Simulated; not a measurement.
# Scatterers in a linear Se chain, part 2 of 6

Aim: how strongly do single defects scatter electrons in this chain?

DFT PBEsol, plane waves, PAW; relaxation of a chain's period (the session's first sound run).

So far. Step 2 (Relaxation of atoms and period): The cell's length comes to 2.349 Å with no moment.

## (3) The perfect wire

This step: DFT PBEsol, plane waves, PAW; channels and complex bands of a perfect chain.

At the relaxed period the Bloch states of the perfect chain are found at each energy: those that move forward count the open channels, and those that decay describe how a disturbance dies away inside the wire itself. An energy step of 0.035 eV is under the 0.039 eV that the program asks for its thermal average at 300 K.

Contents of input.yaml:

```yaml
crystal:
  lattice:
    - [7.5, 0.0, 0.0]
    - [0.0, 7.5, 0.0]
    - [0.0, 0.0, 2.349023858]
  atoms:
    - { symbol: Se, position: [0.5, 0.5, 0.0] }
kpoints:
  mp_grid: { grid: [1, 1, 35] }
scf:
  occupations: { method: fermi_dirac, width: 0.05 }
hamiltonian:
  xc: pbesol
output:
  transmission:
    e_range: [-2, 2]
    de: 0.035
    kmesh: [1, 1]
    reduced_basis: true
    leads: [[0, 0]]
```

The run is started by

```sh
$ dft run input.yaml --threads 4 --pin off --max-ram 8192MiB --backend cpu --events-out ev --progress --plain --runs-dir out
```

Numbers of over 12 decimals in the logs are rounded to 6 here.

What it wrote:

```text
[...]
Crystal: 1 atoms, lattice volume = 132.133 Å³
Basis set: ecut = 420 eV, 2583 PW (Γ)
Bands: 12, of which v1, the nominal top of the filled ones, is band 8 counted from 1 (7 counted from 0)
Symmetry: 16 space group operations
[...]
k-points: 18 of 35
[...]
SCF iter   1: F=—  HF=-5423.509040 eV  |F-HF|=—  |Δ(HF+E_count)|=         —  Δρ=2.75e-3  dr2=1.55e-2  ethr=1.77e-3  ⟨swp⟩=5.8  Hψ=1307  notcnv=0
[...]
SCF iter   6: F=-5423.506518 eV  HF=-5423.506518 eV  |F-HF|=2.66e-9  |Δ(HF+E_count)|=   2.14e-7  Δρ=9.94e-7  dr2=5.18e-10  ethr=3.15e-10  ⟨swp⟩=2.1  Hψ=940  notcnv=0
SCF 1 converged in 6 iterations: F = -5423.506518 eV  dr2 = 5.18e-10
[...]
transmission: 3 of 18 steps passed
transmission: 6 of 18 steps passed
[...]
transmission: 18 of 18 steps passed
SCF converged after 6 iterations
Free energy (F): -5423.506518 eV
[...]
Internal energy: -5423.499532 eV  (E = F + TS)
E sigma→0 (E₀):  -5423.503025 eV
Entropy (-TS):   -0.006985 eV (-6.985 meV/atom)
Fermi energy:    -2.965082 eV
[...]
--- Band table (eV; the first three rows and the last of 18) ---
  k-point 0: bands = [... 4 lower, -50.8278, -17.9029, -6.1746, -6.1746, 1.0024, 2.8064, 3.9247, 4.2801]
  k-point 1: bands = [... 4 lower, -50.8277, -17.8817, -6.1540, -6.1540, 1.0237, 2.8285, 3.9466, 4.3018]
  k-point 2: bands = [... 4 lower, -50.8276, -17.8180, -6.0923, -6.0923, 1.0871, 2.8947, 4.0122, 4.3668]
  k-point 17: bands = [... 4 lower, -50.8228, -12.5287, -9.6065, -1.9851, -1.9851, 4.4995, 4.4995, 7.3985]
--- Transmission ---
  basis      : 497 plane waves across, 3 finite elements along
  points     : 1, standing for a mesh of 1 x 1
  filling    : by the input's occupations and mesh, since the crystals that have channels conduct as metals do. If one of these is a semiconductor, that mesh has misplaced its level
  energies   : 115 from -2.000000 to 1.990000 eV about the Fermi level, 0.035000 eV apart; the leads are filled to 0.000000 eV, and channels, transmission and decay are at -0.005000 eV
  crystal 0  : Se1, at the sites [0, 0], period 2.3490 Å: whole cells are its period
    offset         : up to 0.0000 Å between an atom of the period and one for which it stands
    filled         : 1.0 meV over the level at which it is neutral
    channels       : 3.000000e0 a spin
    conductance    : 4.1323e14 S/m² at 300 K; may be off by some 0.0 % by where its bands' edges are placed, 0.0 % from the distance to neutral
```

Elapsed: 7.6 s, on 4 threads of Arm Neoverse V1, shared host; peak memory 0.4 GiB; 21 s of CPU time.

This step gave:

```
energy at zero smearing                                  : -5423.5030 eV
channels at the energy nearest the Fermi level, one spin : 3
conductance of the lead as this run defines it           : 3.000 G₀
band gap                                                 : 0 eV
```

Table of open channels of the lead, one spin by energy, zero at the Fermi level:

```tsv
energy (eV)	open channels of the lead, one spin
-2.000	3
-1.895	3
-1.790	3
-1.685	3
-1.615	3
-1.510	3
-1.405	3
-1.300	3
-1.195	3
-1.090	3
-0.985	3
-0.915	3
-0.810	3
-0.705	3
-0.600	3
-0.495	3
-0.390	3
-0.285	3
-0.215	3
-0.110	3
-0.005	3
0.100	3
0.205	3
0.310	3
0.415	3
0.485	3
0.590	3
0.695	3
0.800	3
0.905	3
1.010	1
1.115	1
1.185	1
1.290	1
1.395	1
1.500	1
1.605	1
1.710	1
1.815	1
1.885	1
```

The slowest values at each energy, most degenerate partners merged, listed up to 1.5 1/Å. The Im kz of the slowest decaying states by energy, zero at the Fermi level:

```tsv
energy (eV)	decay 1 (Å⁻¹)	decay 2 (Å⁻¹)	decay 3 (Å⁻¹)	decay 4 (Å⁻¹)
-2.0000	1.26	1.43	-	-
-1.7550	1.23	1.41	-	-
-1.5100	1.21	1.39	1.50	-
-1.2650	1.18	1.36	1.47	1.50
-0.9850	1.15	1.34	1.45	1.47
-0.7400	1.12	1.31	1.43	1.45
-0.4950	1.09	1.29	1.40	1.43
-0.2500	1.06	1.26	1.38	1.40
-0.0050	1.03	1.24	1.35	1.38
0.2400	0.996	1.21	1.33	1.36
0.4850	0.963	1.18	1.31	1.33
0.7650	0.923	1.15	1.28	1.31
1.0100	0.0311	0.887	1.12	1.25
1.2550	0.139	0.850	1.09	1.22
1.5000	0.189	0.811	1.06	1.20
1.7450	0.223	0.770	1.03	1.17
```

By hand: the program gives 4.1323 × 10^14 S/m² over the cell's cross-section of 56.25 Å² = 5.625 × 10^-19 m², so one cell conducts 2.324 × 10^-4 S. Divided by G0 = 2e²/h = 7.748 × 10^-5 S this is 3.00 G0, a resistance of 4.30 kΩ.

At the computed energy nearest the Fermi level there are 3 channels a spin, and the thermal average gives 3.00 G₀.

## (4) Relaxing the junction, 14 atoms

This step: DFT PBEsol, plane waves, PAW; relaxation of a junction in a chain, ends held.

System of this step: linear Se chain, two Se replaced by Bi, 2 periods apart. The cell holds 14 atoms: 12 Se and 2 Bi. Its edges and angles: a = 7.500 Å, b = 7.500 Å, c = 33.894 Å, α = 90.0°, β = 90.0°, γ = 90.0°. Regions: held atoms, 8 atoms (8 Se); free atoms, 6 atoms (4 Se and 2 Bi). Vacuum lies along a and b. The structure's axis is c.

6 atoms at the defect are free to relax, while 8 stay where the perfect chain has them, so that the ends still repeat as a lead.

Contents of input.yaml:

```yaml
crystal:
  lattice:
    - [7.5, 0.0, 0.0]
    - [0.0, 7.5, 0.0]
    - [0.0, 0.0, 33.8943340126]
  atoms:
    - { symbol: Se, position: [0.5, 0.5, 0.0] }
    - { symbol: Se, position: [0.5, 0.5, 0.069304323] }
    - { symbol: Se, position: [0.5, 0.5, 0.138608645] }
    - { symbol: Se, position: [0.5, 0.5, 0.207912968] }
    - { symbol: Se, position: [0.5, 0.5, 0.27721729] }
    - { symbol: Se, position: [0.5, 0.5, 0.346521613] }
    - { symbol: Bi, position: [0.5, 0.5, 0.423260806] }
    - { symbol: Se, position: [0.5, 0.5, 0.5] }
    - { symbol: Bi, position: [0.5, 0.5, 0.576739194] }
    - { symbol: Se, position: [0.5, 0.5, 0.653478387] }
    - { symbol: Se, position: [0.5, 0.5, 0.72278271] }
    - { symbol: Se, position: [0.5, 0.5, 0.792087032] }
    - { symbol: Se, position: [0.5, 0.5, 0.861391355] }
    - { symbol: Se, position: [0.5, 0.5, 0.930695677] }
kpoints:
  mp_grid: { grid: [1, 1, 2] }
scf:
  occupations: { method: fermi_dirac, width: 0.05 }
hamiltonian:
  xc: pbesol
relax:
  constraints: [{ sites: [0, 1, 2, 3, 10, 11, 12, 13] }]
  f_tol: 0.03
  max_steps: 40
```

What it wrote:

```text
Warning: crystal.symmetry: narrowed to the stabiliser of the relax constraints — unitary ops 16 → 8; lowered at sites 4, 10 (the operations that carried what is held of a site onto what its image site leaves free; the constrained walk keeps no symmetry that its constraints do not admit)
[...]
Crystal: 14 atoms, lattice volume = 1906.556 Å³
Basis set: ecut = 420 eV, 37297 PW (Γ), exchange–correlation on 108×108×480 points (8 copies of the dense FFT grid, shifted against one another)
Bands: 134, of which v1, the nominal top of the filled ones, is band 111 counted from 1 (110 counted from 0)
Symmetry: 8 space group operations
k-points: 2
[...]
SCF iter   1: F=—  HF=-89564.147405 eV  |F-HF|=—  |Δ(HF+E_count)|=         —  Δρ=2.68e-3  dr2=8.56e-1  ethr=1.77e-3  ⟨swp⟩=7.0  Hψ=1004  notcnv=0  defer=4
[...]
SCF iter   6: F=-89564.106837 eV  HF=-89564.106848 eV  |F-HF|=1.11e-5  |Δ(HF+E_count)|=   2.55e-6  Δρ=1.11e-5  dr2=1.44e-5  ethr=1.01e-8  ⟨swp⟩=3.0  Hψ=1089  notcnv=0
SCF 1 converged in 6 iterations: F = -89564.106837 eV  dr2 = 1.44e-5
[...]
relax step   1: F+E_penalty+E_count = -89564.10683736 eV  Δ(F+E_penalty+E_count) = +0.000e0 eV  max|allowed force component| = 4.349e-1 eV/Å  Δτ_max = 0.0000 Å  (6 SCF iters, dr2 threshold 2.25e-5 eV, accepted)
[...]
SCF iter   6: F=-89564.118464 eV  HF=-89564.118465 eV  |F-HF|=2.76e-7  |Δ(HF+E_count)|=   1.24e-6  Δρ=3.62e-6  dr2=7.05e-7  ethr=5.32e-9  ⟨swp⟩=4.0  Hψ=923  notcnv=0
SCF 2 converged in 6 iterations: F = -89564.118464 eV  dr2 = 7.05e-7
[...]
relax step   2: F+E_penalty+E_count = -89564.11846430 eV  Δ(F+E_penalty+E_count) = -1.163e-2 eV  max|allowed force component| = 3.619e-1 eV/Å  Δτ_max = 0.0607 Å  (6 SCF iters, dr2 threshold 1.18e-5 eV, accepted)
SCF iter   1: F=—  HF=-89564.129388 eV  |F-HF|=—  |Δ(HF+E_count)|=         —  Δρ=3.13e-4  dr2=7.96e-3  ethr=6.54e-5  ⟨swp⟩=5.0  Hψ=556  notcnv=0  defer=14
[...]
SCF iter   5: F=-89564.127569 eV  HF=-89564.127570 eV  |F-HF|=5.07e-7  |Δ(HF+E_count)|=   4.21e-6  Δρ=6.01e-6  dr2=1.60e-6  ethr=3.69e-9  ⟨swp⟩=4.0  Hψ=931  notcnv=0
SCF 3 converged in 5 iterations: F = -89564.127569 eV  dr2 = 1.60e-6
relax step   3: F+E_penalty+E_count = -89564.12756906 eV  Δ(F+E_penalty+E_count) = -9.105e-3 eV  max|allowed force component| = 5.277e-2 eV/Å  Δτ_max = 0.0281 Å  (5 SCF iters, dr2 threshold 8.19e-6 eV, accepted)
SCF iter   1: F=—  HF=-89564.128140 eV  |F-HF|=—  |Δ(HF+E_count)|=         —  Δρ=5.23e-5  dr2=3.11e-4  ethr=1.27e-6  ⟨swp⟩=2.0  Hψ=458  notcnv=0  defer=14
[...]
SCF iter   5: F=-89564.127701 eV  HF=-89564.127701 eV  |F-HF|=4.51e-8  |Δ(HF+E_count)|=   3.09e-8  Δρ=7.49e-7  dr2=5.78e-8  ethr=4.50e-11  ⟨swp⟩=4.0  Hψ=927  notcnv=0
SCF 4 converged in 5 iterations: F = -89564.127701 eV  dr2 = 5.78e-8
relax step   4: F+E_penalty+E_count = -89564.12770145 eV  Δ(F+E_penalty+E_count) = -1.324e-4 eV  max|allowed force component| = 1.325e-2 eV/Å  Δτ_max = 0.0059 Å  (5 SCF iters, accepted)
SCF converged after 5 iterations
Free energy (F): -89564.127701 eV
[...]
Internal energy: -89564.043003 eV  (E = F + TS)
E sigma→0 (E₀):  -89564.085352 eV
Entropy (-TS):   -0.084699 eV (-6.050 meV/atom)
Fermi energy:    -2.617329 eV
[...]
--- Forces (eV/Å), atoms counted from 1 ---
  atom   1  Se     0.00000000     0.00000000     0.02720005
  atom   2  Se     0.00000000     0.00000000     0.10553404
  atom   3  Se     0.00000000     0.00000000     0.22458416
  atom   4  Se     0.00000000     0.00000000    -0.37833161
  atom   5  Se     0.00000000     0.00000000     0.01324571
  atom   6  Se     0.00000000     0.00000000    -0.00635906
  atom   7  Bi    -0.00000000     0.00000000     0.00262786
  atom   8  Se     0.00000000     0.00000000    -0.00195939
  atom   9  Bi     0.00000000     0.00000000     0.00355949
  atom  10  Se     0.00000000     0.00000000    -0.00565049
  atom  11  Se    -0.00000000     0.00000000    -0.19211815
  atom  12  Se    -0.00000000     0.00000000     0.51119944
  atom  13  Se     0.00000000     0.00000000    -0.15981934
  atom  14  Se     0.00000000     0.00000000    -0.14371917
  max |Σ_I F_I| component: 6.47e-6 eV/Å
--- Relaxed structure (4 steps of the walk, 4 accepted, 0 SCFs on fresh bases) ---
  F+E_penalty+E_count = -89564.12770145 eV   max|allowed force component| = 1.325e-2 eV/Å
  atoms:
    - { symbol: Se, position: [0.5, 0.5, 0.0] }
    - { symbol: Se, position: [0.5, 0.5, 0.069304323] }
    - { symbol: Se, position: [0.5, 0.5, 0.138608645] }
    - { symbol: Se, position: [0.5, 0.5, 0.207912968] }
    - { symbol: Se, position: [0.5, 0.5, 0.278006] }
    - { symbol: Se, position: [0.5, 0.5, 0.347466] }
    - { symbol: Bi, position: [0.5, 0.5, 0.422860] }
    - { symbol: Se, position: [0.5, 0.5, 0.500265] }
    - { symbol: Bi, position: [0.5, 0.5, 0.577680] }
    - { symbol: Se, position: [0.5, 0.5, 0.653061] }
    - { symbol: Se, position: [0.5, 0.5, 0.722783] }
    - { symbol: Se, position: [0.5, 0.5, 0.792087032] }
    - { symbol: Se, position: [0.5, 0.5, 0.861391] }
    - { symbol: Se, position: [0.5, 0.5, 0.930695677] }
```

Elapsed: 33 s, on 4 threads; peak memory 2.7 GiB.

The steps of the relaxation:

```tsv
step	energy less that of the first step (eV)	largest force component (eV/Å)
1	0.0000	0.4349
2	-0.0116	0.3619
3	-0.0207	0.0528
4	-0.0209	0.0132
```

The atoms that moved most (Å):

```tsv
atom	dx	dy	dz	length
Se6	0.000	0.000	0.032	0.032
Bi9	0.000	0.000	0.032	0.032
Se5	0.000	0.000	0.027	0.027
Se10	0.000	0.000	-0.014	0.014
Bi7	0.000	0.000	-0.014	0.014
Se8	0.000	0.000	0.009	0.009
```

The relaxed structure:

```cif
data_structure
_symmetry_space_group_name_H-M 'P 1'
_symmetry_Int_Tables_number 1
_cell_length_a 7.5000
_cell_length_b 7.5000
_cell_length_c 33.8943
_cell_angle_alpha 90.000
_cell_angle_beta 90.000
_cell_angle_gamma 90.000
_cell_volume 1906.56
loop_
_atom_site_label
_atom_site_type_symbol
_atom_site_fract_x
_atom_site_fract_y
_atom_site_fract_z
_atom_site_occupancy
Se1 Se 0.50000 0.50000 0.00000 1
Se2 Se 0.50000 0.50000 0.06930 1
Se3 Se 0.50000 0.50000 0.13861 1
Se4 Se 0.50000 0.50000 0.20791 1
Se5 Se 0.50000 0.50000 0.27801 1
Se6 Se 0.50000 0.50000 0.34747 1
Bi7 Bi 0.50000 0.50000 0.42286 1
Se8 Se 0.50000 0.50000 0.50027 1
Bi9 Bi 0.50000 0.50000 0.57768 1
Se10 Se 0.50000 0.50000 0.65306 1
Se11 Se 0.50000 0.50000 0.72278 1
Se12 Se 0.50000 0.50000 0.79209 1
Se13 Se 0.50000 0.50000 0.86139 1
Se14 Se 0.50000 0.50000 0.93070 1
```

Numbers from this step:

- energy at zero smearing: -89564.0854 eV

The largest force component on a free atom ends at 0.013 eV/Å, under the limit of 0.03. The first Bi ends nearest to Se at 2.56 Å and Se at 2.62 Å.

(Part 2 of 6 ends here.)

[Logs are printed without paths, hosts, clocks, repeated set-up lines and the standing remarks that a program may print on its own settings, such as how far it seeks lower states.]

[Hosts, paths, dates, database ids (printed as entryN), source tags and the programs' standing remarks are cut or masked in the printed files.]
